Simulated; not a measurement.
# Sc on Ag(111): change of the work function, part 3 of 3

Aim: the work function of Ag(111) at several coverages of Sc (fcc site), and the dipole that each adsorbate carries.

Plane-wave DFT, PBE-D3(BJ), built-in PAW.

So far, work function, upper face (eV): step 2 (the clean slab) 4.46; step 4 (adsorbate added, k-mesh 6×6×1, coverage 0.25 ML) 2.65; step 6 (the slab at 0.25 ML, atoms frozen) 2.65; step 7 (the substrate of the 0.25 ML cell alone) 4.46; step 8 (the adsorbate layer of the 0.25 ML cell alone) 3.53.

### Step 9. Density difference at 0.25 ML (continued)

The electron density difference oscillates, so the rows of the table below give means over windows of 1 Å about each position, cut where the curve ends. Its maxima inside the range that stand out by 2 % of the span (Å: e/Å³): 9.7: 5.7e-4, 12.6: 3.2e-4, 14.5: 0.00195, 17.1: 0.0169, 18.5: 0.00229. Its minima: 11.3: -0.00110, 13.4: -3.7e-4, 15.5: -0.00533, 18.0: -0.0118, 19.2: -0.00584.

Planar mean, whole system less its parts. The electron density difference by z; means over each step:

```
z (Å)  electron density difference (e/Å³)
    5                             -1.0e-6
    6                             -9.4e-6
    7                             -3.3e-5
    8                              2.4e-6
    9                              2.1e-4
   10                              1.4e-4
   11                             -5.2e-4
   12                             -4.0e-5
   13                              6.0e-5
   14                              5.6e-4
   15                            -0.00133
   16                            -0.00346
   17                              0.0115
   18                            -0.00127
   19                            -0.00374
   20                            -0.00205
   21                             -1.0e-4
   22                              4.6e-5
   23                              1.8e-5
   24                              4.1e-6
   25                              8.1e-7
```

Planar mean, whole system less its parts. The electrons moved below z by z:

```
z (Å)  electrons moved below z (e/Å²)
    5                         -3.0e-7
    6                         -4.3e-6
    7                         -2.7e-5
    8                         -4.3e-5
    9                          4.9e-5
   10                          4.1e-4
   11                          1.4e-4
   12                         -3.4e-4
   13                         -1.0e-4
   14                         -1.8e-4
   15                          7.3e-4
   16                        -0.00333
   17                          4.8e-4
   18                         0.00792
   19                         0.00436
   20                          4.3e-4
   21                         -8.0e-5
   22                         -4.0e-5
   23                         -1.0e-5
   24                         -2.5e-6
   25                         -8.3e-7
```

### Step 10. A changed input

This step: plane-wave DFT, PBE-D3(BJ), built-in PAW.

System of this step: Sc/Ag(111). The cell holds 17 atoms: 16 Ag and 1 Sc. Cell: a = 5.784 Å, b = 5.784 Å, c = 27.895 Å, α = 90.0°, β = 90.0°, γ = 60.0°. Vacuum lies along c.

An input spoilt on purpose, to show how the run answers: it repeats the earlier run at 0.25 ML with relax.max_displacement to 2.0, and scf.max_iter set to 60; its output block differs too.

File input.yaml:

```yaml
crystal:
  lattice:
    - [5.7841334702, 1.0e-10, 0.0]
    - [2.892066735, 5.0092065241, 0.0]
    - [0.0, 0.0, 27.8949877847]
  atoms:
    - { symbol: Ag, position: [0.0, 0.0, 0.322638607] }
    - { symbol: Ag, position: [0.1666666667, 0.1666666667, 0.407290467] }
    - { symbol: Ag, position: [0.3333333333, 0.3333333333, 0.4905142769] }
    - { symbol: Ag, position: [0.0, 0.0, 0.5750100265] }
    - { symbol: Ag, position: [0.0, 0.5, 0.322638607] }
    - { symbol: Ag, position: [0.1666666667, 0.6666666667, 0.407290467] }
    - { symbol: Ag, position: [0.3333333333, 0.8333333333, 0.4905142769] }
    - { symbol: Ag, position: [0.0, 0.5, 0.5750100265] }
    - { symbol: Ag, position: [0.5, 0.0, 0.322638607] }
    - { symbol: Ag, position: [0.6666666667, 0.1666666667, 0.407290467] }
    - { symbol: Ag, position: [0.8333333333, 0.3333333333, 0.4905142769] }
    - { symbol: Ag, position: [0.5, 0.0, 0.5750100265] }
    - { symbol: Ag, position: [0.5, 0.5, 0.322638607] }
    - { symbol: Ag, position: [0.6666666667, 0.6666666667, 0.407290467] }
    - { symbol: Ag, position: [0.8333333333, 0.8333333333, 0.4905142769] }
    - { symbol: Ag, position: [0.5, 0.5, 0.5750100265] }
    - { symbol: Sc, position: [0.1666666667, 0.1666666667, 0.677361393] }
kpoints:
  mp_grid: { grid: [6, 6, 1] }
hamiltonian:
  xc: pbe
  dispersion: d3bj
scf:
  occupations: { method: fermi_dirac, width: 0.1 }
  convergence: { dr2_threshold: 1.0e-08 }
  max_iter: 60
efield:
  axis: 3
  dipole_correction: true
  ramp_position: 0.97
  ramp_width: 0.06
relax:
  f_tol: 0.02
  max_steps: 60
  constraints: [{ sites: [0, 1, 4, 5, 8, 9, 12, 13] }]
  max_displacement: 2.0
output:
  bader: true
  dos: { projected: true, e_range: [-8, 4] }
  write_potential: true
  write_density: true
  volumetric_format: npy
```

Started as:

```
dft run input.yaml --threads 4 --pin off --max-ram 12288MiB --backend cpu --events-out ev --progress --plain --runs-dir out
```

Run time: 5.9 min. Hardware: 4 threads of Arm Neoverse V1, shared host; peak memory 3.5 GiB; 24 min of CPU time.

```
                      quantity  this run  earlier run  difference
work function, upper face (eV)     2.647        2.647      1.9e-4
work function, lower face (eV)     4.487        4.488     -4.2e-4
 dipole along the normal (e·Å)    0.2946       0.2947     -9.8e-5
```

Nothing in the table moves by 0.01 in its unit (for the dipole 0.5 % and 5e-5 e·Å). The run took 96 SCF cycles against 77.

The fault (relaxation steps far too long) did no harm here.

### Step 11. The same run with other settings

System of this step: Ag(111). The cell holds 4 atoms: 4 Ag. Its edges and angles: a = 2.892 Å, b = 2.892 Å, c = 25.084 Å, α = 90.0°, β = 90.0°, γ = 60.0°. Vacuum lies along c.

An input spoilt on purpose, to show how the run answers: it repeats the earlier run at 0 ML with efield.amplitude to 0 and efield.dipole_correction from true to false, and scf.max_iter set to 75.

File input.yaml:

```yaml
crystal:
  lattice:
    - [2.8920667351, 0.0, 0.0]
    - [1.4460333675, 2.504603262, 0.0]
    - [0.0, 0.0, 25.084087803]
  atoms:
    - { symbol: Ag, position: [0.0, 0.0, 0.3587931947] }
    - { symbol: Ag, position: [0.3333333333, 0.3333333333, 0.4529310649] }
    - { symbol: Ag, position: [0.6666666667, 0.6666666667, 0.5470689351] }
    - { symbol: Ag, position: [0.0, 0.0, 0.6412068053] }
kpoints:
  mp_grid: { grid: [12, 12, 1] }
hamiltonian:
  xc: pbe
  dispersion: d3bj
scf:
  occupations: { method: fermi_dirac, width: 0.1 }
  convergence: { dr2_threshold: 1.0e-08 }
  max_iter: 75
efield:
  axis: 3
  dipole_correction: false
  ramp_position: 0.97
  ramp_width: 0.06
  amplitude: 0
relax:
  f_tol: 0.02
  max_steps: 60
  constraints: [{ sites: [0, 1] }]
output:
  write_potential: true
  write_density: true
  volumetric_format: npy
```

Elapsed: 0.02 s, on 4 threads; peak memory 0.031 GiB.

The input was rejected at the start.

The program's message: “Error: invalid value for `efield.amplitude`: is zero with dipole_correction: false — the section would apply nothing; set a non-zero amplitude, enable dipole_correction, or remove the block”

The fault put into the input: a field block that applies nothing.

### Step 12. Results

```json
{
 "work function of the clean face": "4.46 eV",
 "work function at 0.11 ML": "3.02 eV",
 "work function at 0.25 ML": "2.65 eV",
 "dipole per adsorbate at 0.11 ML, positive end outwards": "2.42 D",
 "step of the potential from the moved charge at 0.25 ML, upper less lower side, atoms held": "-1.85 eV"
}
```

**Reading.** Sc lowers the work function of Ag(111) at the lowest coverage, by 1.44 eV: the adsorbate layer has its positive end outwards. The slab has 4 layers, at the tabulated experimental lattice constant, one starting site was run, and quantum-size effects of a slab this thin can reach one or two tenths of an eV. The main runs have no spin polarisation; a magnetic state could lie lower and would change these results.

[Logs are printed without paths, hosts, clocks, repeated set-up lines and the standing remarks that a program may print on its own settings, such as how far it seeks lower states.]

[Hosts, paths, dates, database ids (printed as entryN), source tags and the programs' standing remarks are cut or masked in the printed files.]

[Maps of the electrostatic potential energy from the program leave out the sawtooth potential of an applied field or a dipole correction, so their vacuum need not be flat; planar profiles and work functions include it.]
